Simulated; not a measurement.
In doubt: masses and optical values from hybrid runs of this build are listed as unsure (in some of the runs), which bears on the screening that GW takes from such a start.

The crystal is ZnCdTeSe (zincblende [001] superlattice) (Pmm2).

The structure was built from a prototype and need not be the compound's stable phase.

```xyz
8
Lattice="4.2502 0.0000 0.0000 0.0000 4.2272 0.0000 0.0000 0.0000 12.0148" Properties=species:S:1:pos:R:3 pbc="T T T"
Cd    0.0000    0.0000    0.8518
Se    2.1251    0.0000    2.3555
Cd    2.1251    2.1136    3.8733
Se    0.0000    2.1136    5.3831
Zn    0.0000    0.0000    6.6511
Te    2.1251    0.0000    8.1342
Zn    2.1251    2.1136    9.6362
Te    0.0000    2.1136   11.1145
```

The structure was relaxed with LDA. The runs that relaxed it are not among those shown. Spin-orbit coupling is left out unless a run names it. PAW set soft_2, made with PBE.

Gaps computed with an electronic-structure code without a self-energy: HSE06 1.70 eV and LDA 0.53 eV.

**Question.** Estimate the G0W0@HSE06 gap with 4×4×2 mesh, 299 empty bands, screening to 72 eV, default PAW files.

About 2.06 eV: on its mesh the run moves the gap from 1.70 eV by +0.36 eV. Among the scalar-relativistic levels given, HSE06 is nearest (−0.36 eV). Bands and cutoff are finite, so the gap is not at the basis limit. The miss can reach some tenths of an eV and take either sign; the mesh is an error of its own. The 4×4×2 mesh is coarse for this cell (its supercell is 17 Å along the shortest edge). The RPA ε∞ on it, from the HSE06 start, is 6.21, 6.95 and 7.01; such meshes misread the long-range screening, most where the gap is narrow. The many-body steps are scalar-relativistic: spin-orbit coupling is not in them.

Run times and hardware (ZnCdTeSe, 8 atoms, cutoff 420 eV), all on 1 × NVIDIA H100 80GB HBM3 (shared by up to 6 runs) with 3 threads of AMD EPYC 7R13 (Zen 3), shared host:

| run | level | k-mesh | empty bands | screening cutoff | frequencies | wall time |
| --- | --- | --- | --- | --- | --- | --- |
| SCF | LDA | 6×6×2 | – | – | – | 11 s |
| SCF and bands | HSE06 | 4×4×2 | – | – | – | 46 s |
| G0W0 | HSE06 | 4×4×2 | 299 | 72 eV | contour deformation | 2 min |

[Paths, hosts, dates, memory and timing lines, banners, echoed tables and standing remarks are left out of the program output.]

[Logs are printed without paths, hosts, clocks, repeated set-up lines and the standing remarks that a program may print on its own settings, such as how far it seeks lower states.]

[Runs of the session that timed out or met a known fault of the program may be left out.]

[Cells called generated may have been cut or substituted from an entry of the Crystallography Open Database or the Materials Project.]

[Hosts, paths, dates, database ids (printed as entryN), source tags and the programs' standing remarks are cut or masked in the printed files.]
